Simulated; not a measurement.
# YSb (model cell, started as CsCl type): a soft mode frozen in, part 3 of 3

Aim: this structure of YSb (model cell, started as CsCl type) is to be tested for unstable modes, and one is followed downhill.

DFT PBE, scalar-relativistic, plane waves, PAW.

So far. Step 4 (The mode frozen in, largest atomic shift 0.22 Å): The run ends at a pressure of 0.42 GPa, with forces up to 0.028 eV/Å. Step 5 (Energy along the mode, all amplitudes (two of the runs …): The lowest of the steps tried is at 0.22 Å, 9.33 meV/atom below the parent; the bottom of the well need not coincide with a step. The relaxed cell has a = 4.438, c = 6.976 Å (conventional setting).

The structure was built from a prototype and need not be the compound's stable phase.

### 7. The new phase in its own primitive cell (continued)

Little changed from the start: no atom moved by 0.005 Å and no cell edge by 0.1 %.

Numbers from this step:

```
pressure : 0.005365 GPa
```

The forces vanish by symmetry and the pressure is 0.005 GPa, within the tolerances set. The cell now holds 29.75 Å³/atom.

### 8. Modes of the new phase, k-mesh 12×12×6

A relaxed structure may still be a saddle point, so its zone-centre modes are computed. No field response is asked, since the mesh shows no gap.

The input, input.yaml:

```yaml
crystal:
  lattice:
    - [4.4379596854, 0.0, 0.0]
    - [-2.2189798427, 3.8433858285, 0.0]
    - [0.0, 0.0, 6.9763977165]
  atoms:
    - { symbol: "Y", position: [0.3333333333, 0.6666666667, 0.75] }
    - { symbol: "Y", position: [0.6666666667, 0.3333333333, 0.25] }
    - { symbol: Sb, position: [0.0, 0.0, 0.0] }
    - { symbol: Sb, position: [0.0, 0.0, 0.5] }
kpoints:
  mp_grid: { grid: [12, 12, 6] }
hamiltonian:
  xc: pbe
scf:
  occupations: { method: methfessel_paxton, width: 0.2 }
output:
  eigenvalues: true
phonons:
  method: dfpt
```

On the command line:

```
$ dft run input.yaml --threads 4 --pin off --max-ram 7168MiB --backend cpu --events-out ev --progress --plain --runs-dir out
```

Numbers of over 12 decimals in the logs are rounded to 6 here.

Output:

```text
[...]
Crystal: 4 atoms, lattice volume = 118.995 Å³
Basis set: ecut = 420 eV, 2333 PW (Γ), exchange–correlation on 60×60×96 points (8 copies of the dense FFT grid, shifted against one another)
Bands: 32, of which v1, the nominal top of the filled ones, is band 26 counted from 1 (25 counted from 0)
Symmetry: 24 space group operations
k-points: 242 of 864 (irreducible under 2 space group operations, time reversal used)
[...]
SCF iter   1: F=—  HF=-20670.415173 eV  |F-HF|=—  |Δ(HF+E_count)|=         —  Δρ=2.31e-3  dr2=1.00e-2  ethr=1.77e-3  ⟨swp⟩=5.9  Hψ=32653  notcnv=0
[...]
SCF iter  10: F=-20670.414367 eV  HF=-20670.414367 eV  |F-HF|=0.00e0  |Δ(HF+E_count)|=  7.28e-12  S|Δr|=    0.00e0  Δρ=5.29e-8  dr2=3.67e-12  ethr=1.00e-12  ⟨swp⟩=8.0  Hψ=36969  notcnv=0
SCF 1 converged in 10 iterations: F = -20670.414367 eV  dr2 = 3.67e-12
[...]
DFPT response loops at Γ: preconditioner auto → Kerker (q_TF=auto, 2.377 Å⁻¹) (partly filled bands, converged f_vac=0.000); β = 1.00, the filter's whole step (`scf.mixing.beta` (0.50) is not read by the response loops under this deck's `scf.mixing.preconditioner`; to damp them name `kerker` or `kerker_dos`, under which they read `scf.mixing.beta`, and type it under 1.00, their step now; both keys bind the ground state too); Broyden in place of MSR1
SCF converged after 10 iterations
[...]
Free energy (F): -20670.414367 eV
[...]
Internal energy: -20670.422518 eV  (E = F + TS)
E sigma→0 (E₀):  -20670.416405 eV
Entropy (-TS):   0.008151 eV (2.038 meV/atom)
Fermi energy:    10.581192 eV
[...]
--- Band table (eV; the first three rows and the last of 242) ---
  k-point 0: bands = [... 22 lower, 8.3465, 9.6656, 9.6656, 10.9737, 11.2453, 11.2453, 11.4556, 11.4556, ... 2 higher]
  k-point 1: bands = [... 22 lower, 8.3893, 9.4559, 9.4559, 10.4664, 11.5504, 11.5504, 11.5716, 11.5716, ... 2 higher]
  k-point 2: bands = [... 22 lower, 8.5226, 9.0824, 9.0824, 9.2227, 11.8937, 11.8937, 12.0243, 12.1273, ... 2 higher]
  k-point 241: bands = [... 22 lower, 8.0393, 8.0393, 8.3610, 8.3610, 11.3737, 11.3737, 12.9024, 12.9024, ... 2 higher]
--- Phonons (Γ-DFPT): 4 representative perturbations + reference, on 242 of 864 k-points (Σ response iterations 12) ---
  k mesh reduced under 2 symmetry operations, with k and −k counted as one. Each operation leaves every solved perturbation unchanged. A smaller set is not used because it would not reduce the number of displacements times k-points to solve
  ASR residual: 7.161e-5 → 0.000e0 eV/Å²; symmetrization residual: 5.398e-5 eV/Å²
  ASR residual per site (eV/Å²): 7.16e-5 7.16e-5 6.95e-5 6.95e-5
  Γ frequencies (cm⁻¹): 0.00 0.00 0.00 106.39 106.39 124.35 124.35 139.24 142.53 156.10 188.12 188.12
  non-analytic LO–TO correction: not included (Born effective charges unavailable; polar crystals: no LO–TO splitting at Γ)
```

The job ended after 2.1 min (4 threads of Arm Neoverse V1, shared host; peak memory 3 GiB; 7.7 min of CPU time).

This step gave:

- sum-rule residual before enforcement: 7.16e-5 eV/Å²
- point group: 6/mmm
- highest optical mode at the zone centre (no LO-TO term): 188.1 cm⁻¹
- lowest optical zone-centre mode: 106.4 cm⁻¹

Patterns of degenerate modes are one choice out of their space. The modes at Γ (shares of kinetic energy by element, %):

```tsv
mode	frequency (cm⁻¹)	symmetry	Y %	Sb %
1	0.0	acoustic	42	58
2	0.0	acoustic	42	58
3	0.0	acoustic	42	58
4	106.4	E2u	0	100
5	106.4	E2u	0	100
6	124.3	E2g	100	0
7	124.3	E2g	100	0
8	139.2	A2u	58	42
9	142.5	B2u	0	100
10	156.1	B1g	100	0
11	188.1	E1u	58	42
12	188.1	E1u	58	42
```

Displacements in mode 5 (106.4 cm⁻¹), the largest set to 1:
```
Y1   0.00  0.00  0.00
Y2   0.00  0.00  0.00
Sb3  0.38 -1.00  0.00
Sb4 -0.38  1.00  0.00
```

Displacements in mode 6 (124.3 cm⁻¹), the largest set to 1:
```
Y1   0.00  1.00  0.00
Y2   0.00 -1.00  0.00
Sb3  0.00  0.00  0.00
Sb4  0.00  0.00  0.00
```

Before it was imposed, the acoustic sum rule was missed by 7.2e-5 eV/Å². Small misses are needed for a sound result but don't prove that mesh and cutoff are converged. The lowest optical mode is real, 106 cm⁻¹.

### 9. Results

```yaml
unstable_mode_of_the_parent: q = (0, 0, -0.5), 73i cm⁻¹
depth_at_the_lowest_point_sampled: 9.33 meV/atom
largest_atomic_shift_at_that_point: 0.22 Å
space_group_reached_within_0p01_a: P6_3/mmc
energy_gained_over_the_parent_first_relaxation_on_the_mesh_of_the_frozen_mode: 194 meV/atom
volume_per_atom_phase_reached: 29.7 Å³
lowest_optical_zone_centre_mode_phase_reached: 106 cm⁻¹
highest_optical_mode_at_the_zone_centre_no_lo_to_term_phase_reached: 188 cm⁻¹
```

**Reading.** Along this mode the structure falls into P6_3/mmc, 194 meV/atom below the parent. At the parent's cell the well is 9.33 meV/atom deep on the steps tried, with its lowest point at a shift of 0.22 Å. Relaxing atoms and cell changes the gain by +184.59 meV/atom against the lowest step (energies at zero smearing). Most of the total comes from this relaxation. The new phase has no imaginary mode at the zone centre of its cell; other wavevectors were not checked. Of the 4 patterns followed to their end from this parent, this one reaches the lowest energy. Each path keeps the symmetry of its pattern, so a lower phase may lie along a pattern not tried. With no gap, or one that is small against the smearing, the frequencies hang on the k mesh and the smearing, most of all near Kohn anomalies. A semilocal functional can close a gap that the real compound would have, so the metallic treatment may be an artefact of the level. Spin-orbit coupling is left out, which can matter for the heavy elements here. A phonon run warned that its eigensolver left some bands unconverged in a pass. The starting cell was built on a prototype and not taken from a measurement, so the phase need not exist.

[Logs are printed without paths, hosts, clocks, repeated set-up lines and the standing remarks that a program may print on its own settings, such as how far it seeks lower states.]

[Hosts, paths, dates, database ids (printed as entryN), source tags and the programs' standing remarks are cut or masked in the printed files.]
